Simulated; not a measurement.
# Pt(111) with 4 thermally displaced layers, 2x2: scattering by thermal displacements, part 2 of 2

Aim: the resistivity of Pt at 80 K from frozen thermal displacements between perfect leads.

unnamed code; plane-wave DFT, PBE, PAW files; ballistic transport by layer matching (Landauer), zero bias; PAW set soft_1.

So far, open channels per spin nearest the Fermi level: step 2 (with 4 displaced layers) 6.89.

### 4. With 12 displaced layers

Each atom of 12 layers is moved at random, by amounts drawn from a normal law 0.0357 Å wide in each direction from the Debye model (240 K) at 80 K. A fresh draw is used; the growth of the resistance with length is what counts.

System of this step: Pt(111) with 12 thermally displaced layers, 2x2. The cell holds 72 atoms: 72 Pt. Its edges and angles: a = 5.546 Å, b = 5.546 Å, c = 40.757 Å, α = 90.0°, β = 90.0°, γ = 120.0°. It derives from Pt. Regions: lead, 24 atoms (24 Pt); scattering region, 48 atoms (48 Pt). The structure is stacked along c, and the current runs across the ab planes.

File input.yaml:

```yaml
crystal:
  lattice:
    - [5.5462627489, 0.0, 0.0]
    - [-2.7731313745, 4.8032044366, 0.0]
    - [0.0, 0.0, 40.7565411427]
  atoms:
    - { symbol: Pt, position: [0.0, 0.0, 0.0277777778] }
    - { symbol: Pt, position: [0.0, 0.5, 0.0277777778] }
    - { symbol: Pt, position: [0.5, 0.0, 0.0277777778] }
    - { symbol: Pt, position: [0.5, 0.5, 0.0277777778] }
    - { symbol: Pt, position: [0.1666666667, 0.3333333333, 0.0833333333] }
    - { symbol: Pt, position: [0.1666666667, 0.8333333333, 0.0833333333] }
    - { symbol: Pt, position: [0.6666666667, 0.3333333333, 0.0833333333] }
    - { symbol: Pt, position: [0.6666666667, 0.8333333333, 0.0833333333] }
    - { symbol: Pt, position: [0.3333333333, 0.1666666667, 0.1388888889] }
    - { symbol: Pt, position: [0.3333333333, 0.6666666667, 0.1388888889] }
    - { symbol: Pt, position: [0.8333333333, 0.1666666667, 0.1388888889] }
    - { symbol: Pt, position: [0.8333333333, 0.6666666667, 0.1388888889] }
    - { symbol: Pt, position: [0.9961317357, 0.9993118905, 0.1946648674] }
    - { symbol: Pt, position: [0.9906685432, 0.4857003568, 0.1943811215] }
    - { symbol: Pt, position: [0.5054813902, 0.0080614192, 0.1949506781] }
    - { symbol: Pt, position: [0.4931669428, 0.494619827, 0.1962058145] }
    - { symbol: Pt, position: [0.1783445594, 0.3469472904, 0.2518654852] }
    - { symbol: Pt, position: [0.1628321354, 0.836197222, 0.250401374] }
    - { symbol: Pt, position: [0.6722833204, 0.3373615485, 0.2501770086] }
    - { symbol: Pt, position: [0.6622032411, 0.8221645417, 0.2498551014] }
    - { symbol: Pt, position: [0.3289891081, 0.1676039332, 0.3051459649] }
    - { symbol: Pt, position: [0.3403593958, 0.6727552432, 0.3058259834] }
    - { symbol: Pt, position: [0.835714148, 0.1673575833, 0.3051632653] }
    - { symbol: Pt, position: [0.8304321583, 0.6629822954, 0.305895449] }
    - { symbol: Pt, position: [0.0022513622, 0.004321012, 0.3599471579] }
    - { symbol: Pt, position: [0.0028804035, 0.4943305187, 0.3604678483] }
    - { symbol: Pt, position: [0.496634994, 0.9958120963, 0.3613661493] }
    - { symbol: Pt, position: [0.4923288049, 0.4920500683, 0.3603701514] }
    - { symbol: Pt, position: [0.1752771553, 0.3336623264, 0.4156438598] }
    - { symbol: Pt, position: [0.1609375546, 0.8217672488, 0.4182344041] }
    - { symbol: Pt, position: [0.6586321204, 0.3368921283, 0.4171429062] }
    - { symbol: Pt, position: [0.6584481804, 0.8355654305, 0.4175402324] }
    - { symbol: Pt, position: [0.3373135133, 0.1686069239, 0.4730536718] }
    - { symbol: Pt, position: [0.3356195726, 0.6691674747, 0.4721112174] }
    - { symbol: Pt, position: [0.8339017541, 0.1596689137, 0.472915841] }
    - { symbol: Pt, position: [0.8260267456, 0.6585593251, 0.4725421961] }
    - { symbol: Pt, position: [0.0144728339, 0.0071486083, 0.5273260463] }
    - { symbol: Pt, position: [0.0028056366, 0.4966236491, 0.5276691314] }
    - { symbol: Pt, position: [0.4919638578, 0.9827750227, 0.5279456406] }
    - { symbol: Pt, position: [0.4907797662, 0.4948159068, 0.5264861482] }
    - { symbol: Pt, position: [0.1533978433, 0.3263216036, 0.5840565922] }
    - { symbol: Pt, position: [0.1772982534, 0.8331459719, 0.5842897893] }
    - { symbol: Pt, position: [0.6578609728, 0.3191207364, 0.5834646668] }
    - { symbol: Pt, position: [0.6679425065, 0.8301472241, 0.5835980948] }
    - { symbol: Pt, position: [0.3338101495, 0.1602485505, 0.6375951186] }
    - { symbol: Pt, position: [0.3311245365, 0.665097754, 0.6385799407] }
    - { symbol: Pt, position: [0.8461023673, 0.1794937831, 0.6385238881] }
    - { symbol: Pt, position: [0.8413296621, 0.673661052, 0.6395136447] }
    - { symbol: Pt, position: [0.0052965553, 0.9971065657, 0.6950925467] }
    - { symbol: Pt, position: [0.0160197688, 0.5059740256, 0.6939013909] }
    - { symbol: Pt, position: [0.5086041297, 0.0093838689, 0.6947676923] }
    - { symbol: Pt, position: [0.5021082887, 0.5114704467, 0.6933495946] }
    - { symbol: Pt, position: [0.1698473832, 0.3332130926, 0.7489542974] }
    - { symbol: Pt, position: [0.1758099728, 0.8359193461, 0.7489778345] }
    - { symbol: Pt, position: [0.6689361937, 0.3301250435, 0.7483330752] }
    - { symbol: Pt, position: [0.6632113389, 0.8352924357, 0.7505569031] }
    - { symbol: Pt, position: [0.3345670364, 0.1670023995, 0.8059672871] }
    - { symbol: Pt, position: [0.3363495884, 0.6754155261, 0.805685772] }
    - { symbol: Pt, position: [0.8372354828, 0.170686681, 0.8046294301] }
    - { symbol: Pt, position: [0.8344489568, 0.6780293171, 0.8058493004] }
    - { symbol: Pt, position: [0.0, 0.0, 0.8611111111] }
    - { symbol: Pt, position: [0.0, 0.5, 0.8611111111] }
    - { symbol: Pt, position: [0.5, 0.0, 0.8611111111] }
    - { symbol: Pt, position: [0.5, 0.5, 0.8611111111] }
    - { symbol: Pt, position: [0.1666666667, 0.3333333333, 0.9166666667] }
    - { symbol: Pt, position: [0.1666666667, 0.8333333333, 0.9166666667] }
    - { symbol: Pt, position: [0.6666666667, 0.3333333333, 0.9166666667] }
    - { symbol: Pt, position: [0.6666666667, 0.8333333333, 0.9166666667] }
    - { symbol: Pt, position: [0.3333333333, 0.1666666667, 0.9722222222] }
    - { symbol: Pt, position: [0.3333333333, 0.6666666667, 0.9722222222] }
    - { symbol: Pt, position: [0.8333333333, 0.1666666667, 0.9722222222] }
    - { symbol: Pt, position: [0.8333333333, 0.6666666667, 0.9722222222] }
kpoints:
  mp_grid: { grid: [5, 5, 1] }
hamiltonian:
  xc: pbe
  pseudopotentials: { kind: paw, paw: { folder: soft_1 } }
scf:
  occupations: { method: fermi_dirac, width: 0.1 }
output:
  transmission:
    leads: [[0, 4]]
    kmesh: [10, 10]
    e_range: [-0.05, 0.05]
    de: 0.05
  write_potential: true
  write_density: true
  volumetric_format: npy
```

Launch:

```bash
> dft run input.yaml --threads 8 --pin off --max-ram 15360MiB --backend cpu --events-out ev --progress --plain --runs-dir out
```

Numbers of over 12 decimals in the logs are rounded to 6 here.

Log:

```text
[...]
Crystal: 72 atoms, lattice volume = 1085.747 Å³
Basis set: ecut = 420 eV, 21305 PW (Γ)
Bands: 778, of which v1, the nominal top of the filled ones, is band 648 counted from 1 (647 counted from 0)
Symmetry: 1 space group operations
[...]
k-points: 13 of 25 (time reversal used)
[...]
SCF iter   1: F=—  HF=-901801.858392 eV  |F-HF|=—  |Δ(HF+E_count)|=         —  Δρ=8.57e-2  dr2=7.64e1  ethr=3.10e-3  ⟨swp⟩=4.8  Hψ=30232  notcnv=0  defer=367
[...]
SCF iter  10: F=-901778.110925 eV  HF=-901778.110925 eV  |F-HF|=4.19e-9  |Δ(HF+E_count)|=   2.10e-9  Δρ=2.75e-7  dr2=5.17e-9  ethr=7.72e-12  ⟨swp⟩=2.0  Hψ=11059  notcnv=0
SCF 1 converged in 10 iterations: F = -901778.110925 eV  dr2 = 5.17e-9
[...]
transmission: 387 of 3848 steps passed
transmission: 777 of 3848 steps passed
[...]
transmission: 3848 of 3848 steps passed
SCF converged after 10 iterations
Free energy (F): -901778.110925 eV
[...]
Internal energy: -901774.073378 eV  (E = F + TS)
E sigma→0 (E₀):  -901776.092151 eV
Entropy (-TS):   -4.037547 eV (-56.077 meV/atom)
Fermi energy:    23.424552 eV
[...]
--- Band table (eV; the first three rows and the last of 13) ---
  k-point 0: bands = [... 644 lower, 23.6040, 23.6401, 23.6443, 23.6463, 23.6510, 23.6526, 23.6611, 23.7082, ... 126 higher]
  k-point 1: bands = [... 644 lower, 23.4089, 23.4177, 23.4246, 23.4355, 23.4400, 23.4643, 23.4779, 23.4867, ... 126 higher]
  k-point 2: bands = [... 644 lower, 23.4342, 23.4389, 23.4864, 23.5102, 23.5154, 23.5194, 23.5231, 23.5277, ... 126 higher]
  k-point 12: bands = [... 644 lower, 23.3227, 23.3292, 23.4150, 23.4191, 23.4225, 23.4294, 23.4339, 23.4404, ... 126 higher]
--- Transmission ---
  basis      : 241 plane waves across, 74 finite elements along
  points     : 52, standing for a mesh of 10 x 10
[...]
channels       : 6.890000e0 a spin
[...]
junction   : crystal 0 to crystal 0, 0.70 to 39.19 Å
    transmission   : 5.882787e0 a spin
[...]
```

Run time: 15 min. Hardware: 8 threads of Intel Xeon at 2.70GHz, shared host; peak memory 8.6 GiB; 1.5 h of CPU time.

Numbers from this step:

| Property | Result |
| --- | --- |
| free energy | -901778.1109 eV |
| energy at zero smearing | -901776.0922 eV |
| Fermi energy | 23.42 eV |
| transmission per spin nearest the Fermi level | 5.883 |
| step of the lead's potential | 2.8 meV |

Per spin. The transmission, zone mean by energy, zero at the Fermi level:

```tsv
energy (eV)	transmission, zone mean
-0.0500	6.13
0.0000	5.88
0.0500	5.57
```

Over the solved energies the transmission per spin lies between 5.57 and 6.13, out of 6.71 channels of the lead on average (up to 7.04).

### 5. Resistance against length

This step: plane-wave DFT, PBE, PAW files; ballistic transport by layer matching (Landauer), zero bias; resistivity from the slope of the area resistance; PAW set soft_1.

This step gave:

```
resistivity           : 2.815 µΩ cm
intercept             : 0.001166 fΩ m²
scatter about the fit : 0.004416 fΩ m²
```

Resistance, by row:

```tsv
run	length (Å)	T	channels N	RA (fΩ m²)
n4	9.057	6.455	6.753	0.02354
n8	18.11	6.048	6.74	0.0584
n12	27.17	5.86	6.713	0.07453
```

Table of area resistance by length of the displaced region:

```tsv
length of the displaced region (Å)	area resistance (fΩ m²)
9.06	0.0235
18.11	0.0584
27.17	0.0745
```

The area resistance goes from 0.024 to 0.075 fΩ m² between 9.1 and 27.2 Å, a slope of 2.8 µΩ cm.

By hand from the end points: (0.07453 − 0.02354) fΩ m² / (27.17 − 9.06) Å = 2.8 µΩ cm, since 1 fΩ m² per Å is 1000 µΩ cm.

### 6. What came out

```yaml
resistivity_from_the_slope: 2.82 µΩ cm
area_resistance_over_9p06_a: 0.0235 fΩ m²
area_resistance_over_18p1_a: 0.0584 fΩ m²
area_resistance_over_27p2_a: 0.0745 fΩ m²
```

**Reading.** The slope gives 2.8 µΩ cm. The points scatter by 0.0044 fΩ m² about the line, with one random draw a length in a 2x2 cell, so the slope is a rough value. The mean square of the displacements drawn is 0.75, 0.94 and 0.81 of the nominal one at the three lengths; with each resistance scaled back by that, the slope is 3.3 µΩ cm, the value used below. Read with a model of isotropic scattering on a spherical Fermi surface and the lead's 2.0×10¹⁵ S/m², this slope means a mean free path near 131 Å; over these lengths the model's slope is 1.15 times its bulk resistivity, which would be 2.9 µΩ cm. This far under the Debye temperature the model doesn't describe a real metal: frozen displacements count zero-point motion as scattering and turn electrons through all angles, while in the metal the short-wave phonons freeze out. The measured value is 1.922 µΩ cm (CRC Handbook of Chemistry and Physics, 84th ed., 2003, Electrical Resistivity of Pure Metals); the scaled slope is 1.7 times that and the corrected value 1.5: clearly high. Spin-orbit coupling is left out, which matters for Pt.

[Logs are printed without paths, hosts, clocks, repeated set-up lines and the standing remarks that a program may print on its own settings, such as how far it seeks lower states.]

[Hosts, paths, dates, database ids (printed as entryN), source tags and the programs' standing remarks are cut or masked in the printed files.]
